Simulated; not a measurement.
# From contact to tunnelling in a linear B chain

Wanted: the passage from contact to tunnelling in a linear B chain.

Program: an electronic-structure code. Level of theory: DFT PBE, plane waves, PAW; relaxation of a chain's period, in the first sound run; inputs show where later runs differ. Results are calculated unless marked as measured.

## 1. The starting structure

The cell holds 1 atom: 1 B. Its edges and angles: a = 7.500 Å, b = 7.500 Å, c = 1.562 Å, α = 90.0°, β = 90.0°, γ = 90.0°. Vacuum lies along a and b. The structure's axis is c.

## 2. The relaxed wire

Band widths follow the bond lengths, so the chain is relaxed first. The atoms and the third cell vector are free; the box across stays fixed as vacuum. Moments are seeded so that a magnetic state can form if it lies lower. A Fermi-Dirac smearing is set since the result may be a metal. The pressure printed is a third of the stress's trace over the whole box, vacuum included; only the stress along the axis is relaxed.

File input.yaml:

```yaml
crystal:
  lattice:
    - [7.5, 0.0, 0.0]
    - [0.0, 7.5, 0.0]
    - [0.0, 0.0, 1.5624]
  atoms:
    - { symbol: B, position: [0.5, 0.5, 0.0], spin: 0.3 }
magnetization:
  spin_polarized: true
kpoints:
  mp_grid: { grid: [1, 1, 52] }
scf:
  occupations: { method: fermi_dirac, width: 0.05 }
hamiltonian:
  xc: pbe
relax:
  cell: { fix: [a, b, alpha, beta, gamma] }
  max_steps: 60
```

On the command line:

```console
$ dft run input.yaml --threads 4 --pin off --max-ram 8192MiB --backend cpu --events-out ev --progress --plain --runs-dir out
```

Numbers of over 12 decimals in the logs are rounded to 6 here.

The program printed:

```text
Engine: dft, x86_64-unknown-linux-gnu
Pseudopotentials: kind: paw
Pseudopotential: B, paw, valence charge 3, recommended cutoff 420 eV (normal), B.paw
Functional definition: PBE
  parameter kappa = 0.804
  parameter beta = 0.066725
  exchange = pbe_x(kappa = kappa, mu = beta*pi^2/3)
  correlation = pbe_c(beta = beta)
Crystal: 1 atoms, lattice volume = 87.885 Å³
Basis set: ecut = 420 eV, 1733 PW (Γ), exchange–correlation on 108×108×24 points (8 copies of the dense FFT grid, shifted against one another)
Bands: 6, of which v1, the nominal top of the filled ones, is band 2 counted from 1 (1 counted from 0)
Symmetry: 16 space group operations
Space group: P4/mmm (ITA 123), of the structure as read, at distance tolerance 4.4e-5 Å
Magnetic group: BNS 123.339 (UNI 999), of the structure as read, at distance tolerance 4.4e-5 Å
k-points: 27 of 52
Non-local potential: B, projectors of the file, l = 0: 2, l = 1: 2, l = 2: 1
PAW form: soft (Blöchl's): semilocal exchange-correlation on the pseudo side does not see the compensation charge
PAW one-centre angular grid: B, 110 points (default); XC on 64 Gauss nodes
Initial density: superposition of atomic densities (neutral atoms: chi_scale 0, normalization atom)
Starting moments: Σ|m| = 0.3 μB on 1 of 1 site
Initial wavefunctions: pseudopotential atomic-orbital guess
Functional: x = pbe(κ = 0.804, μ = 0.219515), c = pbe(β = 0.066725)
SCF iter   1: F=—  HF=-154.910831 eV  |F-HF|=—  |Δ(HF+E_count)|=         —  Δρ=2.35e-2 (↑1.93e-2 ↓2.35e-2)  dr2=1.64e0  dr2_m=9.03e-3  M=0.125 μB ∫|m|=0.125 μB  β_m=0.30  ethr=3.10e-3  ⟨swp⟩=6.3  Hψ=2914  notcnv=0
preconditioner: auto → none  [insulator: Δε(μ)=0.137 eV  Ē_g=14.159 eV  σ=0.050 eV  W_gap=0.59  n_scr=8 (ndim 8)  ℏωp=6.9 eV  f_vac=0.588  D(μ)=0.56/eV (n_scr^D=4)  ε∞_Penn≈1.2]
SCF iter   2: F=—  HF=-154.428820 eV  |F-HF|=—  |Δ(HF+E_count)|=   4.82e-1  Δρ=1.45e-2 (↑1.14e-2 ↓1.45e-2)  dr2=5.24e-1  dr2_m=6.09e-3  M=0.107 μB ∫|m|=0.107 μB  β_m=0.30  ethr=3.10e-3  ⟨swp⟩=2.4  Hψ=1041  notcnv=0  defer=20
preconditioner: auto → LDOS  [metal: Δε(μ)=0.079 eV  Ē_g=13.345 eV  σ=0.050 eV  W_gap=0.38  n_scr=8 (ndim 8)  ℏωp=6.9 eV  f_vac=0.620  D(μ)=0.70/eV (n_scr^D=8)]
spin=Collinear: LDOS preconditioning applied to the charge; magnetization (m = ρ↑ − ρ↓) channel mixes plain (no charge-response kernel on spin).
SCF iter   3: F=—  HF=-154.228682 eV  |F-HF|=—  |Δ(HF+E_count)|=   2.00e-1  Δρ=3.81e-3 (↑3.81e-3 ↓3.08e-3)  dr2=1.64e-2  dr2_m=4.26e-3  M=0.085 μB ∫|m|=0.086 μB  β_m=0.30  ethr=3.10e-3  ⟨swp⟩=2.8  Hψ=633  notcnv=0  defer=20
SCF iter   4: F=—  HF=-154.228725 eV  |F-HF|=—  |Δ(HF+E_count)|=   4.36e-5  Δρ=2.69e-3 (↑2.69e-3 ↓2.53e-3)  dr2=5.83e-3  dr2_m=2.83e-3  M=0.067 μB ∫|m|=0.068 μB  β_m=0.30  ethr=5.46e-4  ⟨swp⟩=2.0  Hψ=598  notcnv=0  defer=33
SCF iter   5: F=—  HF=-154.230470 eV  |F-HF|=—  |Δ(HF+E_count)|=   1.74e-3  Δρ=1.64e-3 (↑1.64e-3 ↓1.54e-3)  dr2=1.67e-4  dr2_m=1.89e-3  M=0.051 μB ∫|m|=0.052 μB  β_m=0.30  ethr=1.94e-4  ⟨swp⟩=2.0  Hψ=486  notcnv=0  defer=33
SCF iter   6: F=—  HF=-154.232353 eV  |F-HF|=—  |Δ(HF+E_count)|=   1.88e-3  Δρ=1.30e-3 (↑1.30e-3 ↓1.29e-3)  dr2=5.03e-5  dr2_m=1.30e-3  M=0.039 μB ∫|m|=0.039 μB  β_m=0.30  ethr=5.56e-6  ⟨swp⟩=2.6  Hψ=480  notcnv=0  defer=33
SCF iter   7: F=—  HF=-154.233660 eV  |F-HF|=—  |Δ(HF+E_count)|=   1.31e-3  Δρ=1.04e-3 (↑1.04e-3 ↓1.04e-3)  dr2=6.24e-7  dr2_m=8.71e-4  M=0.029 μB ∫|m|=0.030 μB  β_m=0.30  ethr=1.68e-6  ⟨swp⟩=2.0  Hψ=593  notcnv=0  defer=33
SCF iter   8: F=—  HF=-154.234399 eV  |F-HF|=—  |Δ(HF+E_count)|=   7.39e-4  Δρ=8.44e-4 (↑8.44e-4 ↓8.44e-4)  dr2=2.11e-7  dr2_m=5.73e-4  M=0.022 μB ∫|m|=0.023 μB  β_m=0.30  ethr=2.08e-8  ⟨swp⟩=3.0  Hψ=466  notcnv=0  defer=33
Mixer restart at iter 8: flushing history
spin-set hold released at iteration 8 (site moments contracting): the magnetisation degrees of freedom join the quasi-Newton model from the next iteration; the mixer history was flushed
SCF iter   9: F=—  HF=-154.234901 eV  |F-HF|=—  |Δ(HF+E_count)|=   5.02e-4  Δρ=6.77e-4 (↑6.77e-4 ↓6.77e-4)  dr2=1.22e-7  dr2_m=3.70e-4  M=0.017 μB ∫|m|=0.018 μB  β_m=0.53  ethr=7.04e-9  ⟨swp⟩=3.1  Hψ=462  notcnv=0  defer=33
SCF iter  10: F=—  HF=-154.235810 eV  |F-HF|=—  |Δ(HF+E_count)|=   9.09e-4  Δρ=1.01e-4 (↑1.01e-4 ↓1.01e-4)  dr2=8.21e-10  dr2_m=8.21e-6  M=0.003 μB ∫|m|=0.003 μB  β_m=0.80  ethr=4.06e-9  ⟨swp⟩=3.8  Hψ=534  notcnv=0  defer=33
SCF iter  11: F=—  HF=-154.235841 eV  |F-HF|=—  |Δ(HF+E_count)|=   3.10e-5  Δρ=2.30e-5 (↑2.29e-5 ↓2.30e-5)  dr2=8.97e-11  dr2_m=4.24e-7  M=0.001 μB ∫|m|=0.001 μB  β_m=0.90  ethr=2.74e-11  ⟨swp⟩=5.1  Hψ=796  notcnv=0
SCF iter  12: F=—  HF=-154.235842 eV  |F-HF|=—  |Δ(HF+E_count)|=   1.41e-6  Δρ=5.20e-7 (↑5.20e-7 ↓5.07e-7)  dr2=1.09e-12  dr2_m=2.12e-10  M=0.000 μB ∫|m|=0.000 μB  β_m=0.95  ethr=2.99e-12  ⟨swp⟩=4.6  Hψ=744  notcnv=0
SCF iter  13: F=-154.235842 eV  HF=-154.235842 eV  |F-HF|=3.89e-12  |Δ(HF+E_count)|=  9.58e-10  Δρ=4.39e-8 (↑3.40e-8 ↓4.39e-8)  dr2=1.46e-13  dr2_m=1.21e-12  M=0.000 μB ∫|m|=0.000 μB  ethr=1.00e-12  ⟨swp⟩=3.0  Hψ=589  notcnv=0
WARN: the starting moments were not kept: the SCF closed with an absolute magnetisation of 5.6e-7 μB, where they sum to 0.3 μB in size (1 site). That is at most 0.1 of that sum. Measured as dr2_m measures the in/out step, that magnetisation stands 6.6e-14 eV from none, at or under the dr2_threshold of 1.0e-7 eV: it is no larger than a step whose dr2_m would equal this threshold. The system may hold no moment; this SC [...]
SCF 1 converged in 13 iterations: F = -154.235842 eV  dr2 = 1.46e-13
  greatest PAW one-centre occupation: 0.592 electrons in one spin orbital (limit 2), on the B atom at site 0 (counted from 0), in its partial waves of l = 0
relax step   1: F+E_penalty+E_count = -154.23584231 eV  Δ(F+E_penalty+E_count) = +0.000e0 eV  max|allowed force component| = 0.000e0 eV/Å  Δτ_max = 0.0000 Å  P = -0.327 GPa  Ω = 87.885 Å³  fix = [a, b, alpha, beta, gamma]  reactions: a +0.061, b +0.061 GPa  (13 SCF iters, dr2 threshold 1.00e-7 eV, accepted)
Crystal: 1 atoms, lattice volume = 87.414 Å³
Basis set: ecut = 420 eV, 1725 PW (Γ), exchange–correlation on 108×108×24 points (8 copies of the dense FFT grid, shifted against one another)
Initial density: handed on by an earlier stage of this run
Starting moments: Σ|m| = 0.3 μB on 1 of 1 site; this step starts from the density that it was given
Initial wavefunctions: those handed on with the density
iter 1 solved again at ethr=1.62e-5 eV; its pass at ethr=3.10e-3 eV (dr2=4.87e-4 eV) is discarded
[...]
Crystal: 1 atoms, lattice volume = 87.134 Å³
iter 1 solved again at ethr=5.92e-6 eV; its pass at ethr=3.10e-3 eV (dr2=1.77e-4 eV) is discarded
SCF iter   1: F=—  HF=-154.238648 eV  |F-HF|=—  |Δ(HF+E_count)|=         —  Δρ=2.31e-4 (↑2.09e-4 ↓2.31e-4)  dr2=2.06e-4  dr2_m=2.11e-7  M=0.000 μB ∫|m|=0.000 μB  β_m=0.30  ethr=5.92e-6  ⟨swp⟩=2.0  Hψ=3395  notcnv=0
preconditioner: auto → none  [insulator: Δε(μ)=0.287 eV  Ē_g=12.595 eV  σ=0.050 eV  W_gap=0.89  n_scr=8 (ndim 8)  ℏωp=6.9 eV  f_vac=0.647  D(μ)=0.31/eV (n_scr^D=0)  ε∞_Penn≈1.3]
SCF iter   2: F=—  HF=-154.238581 eV  |F-HF|=—  |Δ(HF+E_count)|=   6.70e-5  Δρ=1.31e-4 (↑1.16e-4 ↓1.31e-4)  dr2=5.60e-5  dr2_m=1.17e-7  M=0.000 μB ∫|m|=0.000 μB  β_m=0.47  ethr=5.92e-6  ⟨swp⟩=1.4  Hψ=375  notcnv=0
SCF iter   3: F=—  HF=-154.238557 eV  |F-HF|=—  |Δ(HF+E_count)|=   2.40e-5  Δρ=1.61e-5 (↑1.46e-5 ↓1.61e-5)  dr2=3.00e-7  dr2_m=1.69e-8  M=0.000 μB ∫|m|=0.000 μB  β_m=0.68  ethr=1.87e-6  ⟨swp⟩=2.0  Hψ=404  notcnv=0
iter 4 did not close the SCF: its close was put off for a magnetic moment that had not settled (scf_convergence_deferred on its scf_iter line)
SCF iter   4: F=-154.238557 eV  HF=-154.238557 eV  |F-HF|=1.85e-9  |Δ(HF+E_count)|=   8.52e-9  Δρ=1.74e-6 (↑1.74e-6 ↓1.39e-6)  dr2=2.18e-9  dr2_m=7.93e-10  M=0.000 μB ∫|m|=0.000 μB  β_m=0.84  ethr=3.33e-9  ⟨swp⟩=4.0  Hψ=747  notcnv=0
iter 5 did not close the SCF: its close was put off for a magnetic moment that had not settled (scf_convergence_deferred on its scf_iter line)
SCF iter   5: F=-154.238557 eV  HF=-154.238557 eV  |F-HF|=1.37e-10  |Δ(HF+E_count)|=   2.41e-9  Δρ=3.00e-7 (↑3.00e-7 ↓2.78e-7)  dr2=9.75e-12  dr2_m=6.30e-11  M=0.000 μB ∫|m|=0.000 μB  β_m=0.92  ethr=7.27e-11  ⟨swp⟩=1.2  Hψ=907  notcnv=0
SCF iter   6: F=-154.238557 eV  HF=-154.238557 eV  |F-HF|=3.44e-12  |Δ(HF+E_count)|=  1.93e-10  Δρ=4.72e-8 (↑4.23e-8 ↓4.72e-8)  dr2=2.59e-13  dr2_m=1.54e-12  M=0.000 μB ∫|m|=0.000 μB  ethr=1.00e-12  ⟨swp⟩=1.0  Hψ=899  notcnv=0
the starting moments were not kept: the SCF closed with an absolute magnetisation of 1.1e-6 μB, where they sum to 0.3 μB in size (1 site). That is at most 0.1 of that sum. Measured as dr2_m measures the in/out step, that magnetisation stands 3.5e-13 eV from none, at or under the dr2_threshold of 1.0e-7 eV: it is no larger than a step whose dr2_m would equal this threshold.
SCF 3 converged in 6 iterations: F = -154.238557 eV  dr2 = 2.59e-13
  greatest PAW one-centre occupation: 0.598 electrons in one spin orbital (limit 2), on the B atom at site 0 (counted from 0), in its partial waves of l = 0
relax step   3: F+E_penalty+E_count = -154.23855667 eV  Δ(F+E_penalty+E_count) = -3.991e-4 eV  max|allowed force component| = 0.000e0 eV/Å  Δτ_max = 0.0000 Å  P = +0.045 GPa  Ω = 87.134 Å³  energy of the carried Pulay correction = +1.264e-4 eV  fix = [a, b, alpha, beta, gamma]  reactions: a +0.062, b +0.062 GPa  (6 SCF iters, dr2 threshold 1.00e-7 eV, accepted)
Initial wavefunctions: pseudopotential atomic-orbital guess (no wavefunctions were taken with the density)
iter 1 solved again at ethr=3.92e-7 eV; its pass at ethr=3.10e-3 eV (dr2=1.18e-5 eV) is discarded
SCF iter   1: F=—  HF=-154.238446 eV  |F-HF|=—  |Δ(HF+E_count)|=         —  Δρ=6.34e-6 (↑6.34e-6 ↓6.33e-6)  dr2=1.37e-8  dr2_m=1.53e-12  M=0.000 μB ∫|m|=0.000 μB  β_m=0.30  ethr=3.92e-7  ⟨swp⟩=3.1  Hψ=3810  notcnv=0
eigensolver tolerance schedule: the retry pair's looser diagonalisation over-reported the residual by 858.21 of it (diagonalisation noise at 0.12 of the residual, at the tolerance the schedule requests for it); recorded, not acted on — ethr = c·dr2/N_el stays at c = 1.0e-1
preconditioner: auto → none  [insulator: Δε(μ)=0.288 eV  Ē_g=12.576 eV  σ=0.050 eV  W_gap=0.89  n_scr=8 (ndim 8)  ℏωp=6.9 eV  f_vac=0.648  D(μ)=0.31/eV (n_scr^D=0)  ε∞_Penn≈1.3]
SCF iter   2: F=—  HF=-154.238446 eV  |F-HF|=—  |Δ(HF+E_count)|=   1.69e-7  Δρ=4.47e-6 (↑4.47e-6 ↓4.46e-6)  dr2=6.77e-9  dr2_m=9.74e-13  M=0.000 μB ∫|m|=0.000 μB  β_m=0.65  ethr=4.56e-10  ⟨swp⟩=2.3  Hψ=433  notcnv=0
SCF iter   3: F=—  HF=-154.238446 eV  |F-HF|=—  |Δ(HF+E_count)|=   3.17e-8  Δρ=1.07e-7 (↑1.07e-7 ↓1.03e-7)  dr2=3.77e-11  dr2_m=5.43e-14  M=0.000 μB ∫|m|=0.000 μB  β_m=0.58  ethr=2.26e-10  ⟨swp⟩=2.1  Hψ=406  notcnv=0
SCF iter   4: F=-154.238446 eV  HF=-154.238446 eV  |F-HF|=2.19e-12  |Δ(HF+E_count)|=  1.56e-10  Δρ=4.21e-8 (↑4.21e-8 ↓3.85e-8)  dr2=3.66e-12  dr2_m=2.56e-14  M=0.000 μB ∫|m|=0.000 μB  ethr=1.00e-12  ⟨swp⟩=5.4  Hψ=860  notcnv=0
the starting moments were not kept: the SCF closed with an absolute magnetisation of 1.5e-7 μB, where they sum to 0.3 μB in size (1 site). That is at most 0.1 of that sum. Measured as dr2_m measures the in/out step, that magnetisation stands 6.0e-15 eV from none, at or under the dr2_threshold of 1.0e-11 eV: it is no larger than a step whose dr2_m would equal this threshold.
SCF 4 converged in 4 iterations: F = -154.238446 eV  dr2 = 3.66e-12
relax step   4: F+E_penalty+E_count = -154.23844643 eV  Δ(F+E_penalty+E_count) = +1.102e-4 eV  max|allowed force component| = 0.000e0 eV/Å  Δτ_max = 0.0000 Å  P = +0.043 GPa  Ω = 87.134 Å³  fix = [a, b, alpha, beta, gamma]  reactions: a +0.061, b +0.061 GPa  stress off target by 7.02e-3 GPa on what of the cell is left free  SCF on the basis re-selected at this cell (its energy is not comparable with the rows above)  (4 SCF iters)
basis re-selected at this cell: Δ(F+E_penalty+E_count) = +1.102e-4 eV, ΔP = -0.002 GPa vs the last step (what re-selecting the basis moved, of the pressure what is left beyond the Pulay correction that the steps carried, after the strain that the cell walked since its last selection, with what the two solves' SCF thresholds leave and, on support functions, any second-order correction that the steps lacked; it is no measure of the basis error at this ecutwfc). This SCF's stress stands 7.02e-3 GPa from its target on what of the cell is left free (relax.cell.stress_tol is 5.00e-2 GPa) and its largest allowed force component is 0.00e0 eV/Å (relax.f_tol is 1.00e-2 eV/Å): [rest of the remark cut]
SCF converged after 4 iterations
Magnetization: 0.0000 μB (1.5000 up, 1.5000 down)
Absolute magnetization: 0.0000 μB (∫|ρ↑−ρ↓|, with the PAW one-centre terms)
Spin contamination: 0.0000 ħ² per cell (⟨S²⟩ above its minimum at these occupations)
Per-site moments (μB) at R_I (Å): [(2.37226875191496e-8, 0.638982)]
Free energy (F): -154.238446 eV
Harris-Foulkes:  -154.238446 eV  (|F-HF|=2.19e-12)
Internal energy: -154.235215 eV  (E = F + TS)
E sigma→0 (E₀):  -154.236831 eV
Entropy (-TS):   -0.003232 eV (-3.232 meV/atom)
Fermi energy:    -4.521076 eV
--- Per-component energies (eV) ---
  E_band       = -25.423237
  E_kinetic    = 43.758101
  E_local      = -186.356920  (includes V_loc(G=0)·N_el)
  E_nonlocal   = 13.572526
  E_hartree    = 70.550116
  E_xc         = -29.654254
  E_vxc        = -34.684663  (∫ρ·V_xc dr)
  E_paw        = -78.720908  (= ΣΔE_a)
  E_vpaw       = -2.812531  (= ΣTr[D̂ρ^β])
  E_aug_tail   = -0.000003  (compensation charges beyond the density's cutoff)
  E_ewald      = 12.616128
  E_smearing   = -0.003232  (= −TS)
  E_closure    = -0.000000  (closes the sum)
  Σ components = -154.238446   (vs F -154.238446, Δ=0.00e0)
--- Forces (eV/Å), atoms counted from 1 ---
  atom   1  B      0.00000000    -0.00000000     0.00000000
  max |Σ_I F_I| component: 5.52e-30 eV/Å
--- Stress (GPa, compression-positive) ---
        0.061141       0.000000       0.000000
        0.000000       0.061141       0.000000
        0.000000       0.000000       0.007015
  P = ⅓ Tr σ = 0.0431 GPa (0.431 kbar)
--- Relaxed structure (3 steps of the walk, 3 accepted, 1 SCFs on fresh bases) ---
  F+E_penalty+E_count = -154.23844643 eV   max|allowed force component| = 0.000e0 eV/Å   (the final SCF, on the basis selected at the relaxed cell)
  cell:  # Å, volume = 87.1339 Å³
    - [7.5, 0.0, 0.0]
    - [0.0, 7.5, 0.0]
    - [0.0, 0.0, 1.549048]
  atoms:
    - { symbol: B, position: [0.5, 0.5, 0.0] }
```

Wall time 3.3 s (4 threads of Intel Xeon Platinum 8375C at 2.90GHz (Ice Lake), shared host); peak memory 0.39 GiB; 8 s of CPU time.

The steps of the relaxation:

```csv
step,energy less that of the first step (eV),largest force component (eV/Å),pressure (GPa),volume (Å³)
1,0.0000,0.0000,-0.33,87.89
2,-0.0023,0.0000,-0.10,87.41
3,-0.0027,0.0000,0.05,87.13
4*,-0.0026,0.0000,0.04,87.13
```

Relaxation steps marked * repeat the geometry before them on a plane-wave basis chosen anew for their cell, so energy and pressure can jump there.

```csv
cell as run,before,after,change
c (Å),1.562,1.549,-0.9 %
```

The relaxed structure:

```xyz
1
Lattice="7.5000 0.0000 0.0000 0.0000 7.5000 0.0000 0.0000 0.0000 1.5490" Properties=species:S:1:pos:R:3
B     3.7500    3.7500    0.0000
```

Numbers from this step:

* energy at zero smearing: -154.2368 eV
* cell length along the wire: 1.549 Å

The cell's length comes to 1.549 Å with no moment.

## 3. The perfect wire

This step: DFT PBE, plane waves, PAW; channels and complex bands of a perfect chain.

At the relaxed period the Bloch states of the perfect chain are found at each energy: those that move forward count the open channels, and those that decay describe how a disturbance dies away inside the wire itself. An energy step of 0.035 eV is under the 0.039 eV that the program asks for its thermal average at 300 K.

input.yaml, the sections that differ from step 2:

```yaml
crystal:
  lattice:
    - [7.5, 0.0, 0.0]
    - [0.0, 7.5, 0.0]
    - [0.0, 0.0, 1.5490475457]
  atoms:
    - { symbol: B, position: [0.5, 0.5, 0.0] }
output:
  transmission:
    e_range: [-2, 2]
    de: 0.035
    kmesh: [1, 1]
    reduced_basis: true
    leads: [[0, 0]]
# kpoints, scf, hamiltonian: as in step 2
# magnetization: removed
# relax: removed
```

The program printed:

```text
[...]
Crystal: 1 atoms, lattice volume = 87.134 Å³
Basis set: ecut = 420 eV, 1725 PW (Γ)
Bands: 6, of which v1, the nominal top of the filled ones, is band 2 counted from 1 (1 counted from 0)
Symmetry: 16 space group operations
[...]
k-points: 27 of 52
[...]
SCF iter   1: F=—  HF=-154.235890 eV  |F-HF|=—  |Δ(HF+E_count)|=         —  Δρ=3.21e-3  dr2=5.28e-3  ethr=1.77e-3  ⟨swp⟩=5.7  Hψ=1424  notcnv=0
[...]
SCF iter   6: F=-154.238444 eV  HF=-154.238444 eV  |F-HF|=1.10e-11  |Δ(HF+E_count)|=   4.75e-9  Δρ=3.44e-8  dr2=1.69e-12  ethr=5.06e-11  ⟨swp⟩=4.0  Hψ=841  notcnv=0
SCF 1 converged in 6 iterations: F = -154.238444 eV  dr2 = 1.69e-12
[...]
transmission: 2 of 12 steps passed
transmission: 4 of 12 steps passed
[...]
transmission: 12 of 12 steps passed
SCF converged after 6 iterations
Free energy (F): -154.238444 eV
[...]
Internal energy: -154.235212 eV  (E = F + TS)
E sigma→0 (E₀):  -154.236828 eV
Entropy (-TS):   -0.003232 eV (-3.232 meV/atom)
Fermi energy:    -4.521079 eV
[...]
--- Band table (eV; the first three rows and the last of 27) ---
[...]
--- Transmission ---
  basis      : 497 plane waves across, 2 finite elements along
  points     : 1, standing for a mesh of 1 x 1
  filling    : by the input's occupations and mesh, since the crystals that have channels conduct as metals do. If one of these is a semiconductor, that mesh has misplaced its level
  energies   : 115 from -2.000000 to 1.990000 eV about the Fermi level, 0.035000 eV apart; the leads are filled to 0.000000 eV, and channels, transmission and decay are at -0.005000 eV
  crystal 0  : B1, at the sites [0, 0], period 1.5490 Å: whole cells are its period
    offset         : up to 0.0000 Å between an atom of the period and one for which it stands
    filled         : 5.4 meV over the level at which it is neutral
    channels       : 2.000000e0 a spin
    conductance    : 2.7549e14 S/m² at 300 K; may be off by some 0.0 % by where its bands' edges are placed, 0.0 % from the distance to neutral
```

The job ended after 2.7 s (4 threads; peak memory 0.39 GiB).

Numbers from this step:

```
channels at the energy nearest the Fermi level, one spin : 2
conductance of the lead as this run defines it           : 2.000 G₀
band gap                                                 : 0 eV
```

Table of open channels of the lead, one spin by energy, zero at the Fermi level:

```csv
energy (eV),"open channels of the lead, one spin"
-2.00,0
-1.90,0
-1.79,0
-1.69,0
-1.58,0
-1.48,0
-1.37,0
-1.23,0
-1.12,0
-1.02,0
-0.92,2
-0.81,2
-0.70,2
-0.60,2
-0.49,2
-0.39,2
-0.28,2
-0.18,2
-0.07,2
-0.01,2
0.07,2
0.17,2
0.28,2
0.38,2
0.48,2
0.59,2
0.69,2
0.80,2
0.91,2
1.01,2
1.11,2
1.22,2
1.36,2
1.47,2
1.57,2
1.68,2
1.78,2
1.89,2
1.99,2
```

The slowest values at each energy, most degenerate partners merged, listed up to 1.5 1/Å. The Im kz of the slowest decaying states by energy, zero at the Fermi level:

```csv
energy (eV),decay 1 (Å⁻¹),decay 2 (Å⁻¹),decay 3 (Å⁻¹),decay 4 (Å⁻¹)
-2.000,0.293,0.537,1.35,1.50
-1.790,0.342,0.480,1.33,1.48
-1.615,0.376,0.428,1.31,1.46
-1.405,0.355,0.411,1.29,1.45
-1.195,0.262,0.442,1.27,1.43
-0.985,0.106,0.468,1.24,1.41
-0.810,0.488,1.23,1.39,1.49
-0.600,0.509,1.20,1.37,1.47
-0.390,0.528,1.18,1.35,1.45
-0.215,0.542,1.16,1.33,1.43
-0.005,0.558,1.13,1.31,1.41
0.205,0.571,1.11,1.29,1.39
0.415,0.584,1.08,1.27,1.37
0.590,0.593,1.06,1.25,1.36
0.800,0.603,1.03,1.23,1.34
1.010,0.611,1.00,1.21,1.32
1.185,0.617,0.980,1.19,1.30
1.395,0.624,0.951,1.16,1.28
1.605,0.629,0.920,1.14,1.26
1.815,0.634,0.889,1.12,1.23
```

By hand: the program gives 2.7549 × 10^14 S/m² over the cell's cross-section of 56.25 Å² = 5.625 × 10^-19 m², so one cell conducts 1.550 × 10^-4 S. Divided by G0 = 2e²/h = 7.748 × 10^-5 S this is 2.00 G0, a resistance of 6.45 kΩ.

At the computed energy nearest the Fermi level there are 2 channels a spin, and the thermal average gives 2.00 G₀.

[end of part 1 of 4]

[Logs are printed without paths, hosts, clocks, repeated set-up lines and the standing remarks that a program may print on its own settings, such as how far it seeks lower states.]

[Hosts, paths, dates, database ids (printed as entryN), source tags and the programs' standing remarks are cut or masked in the printed files.]
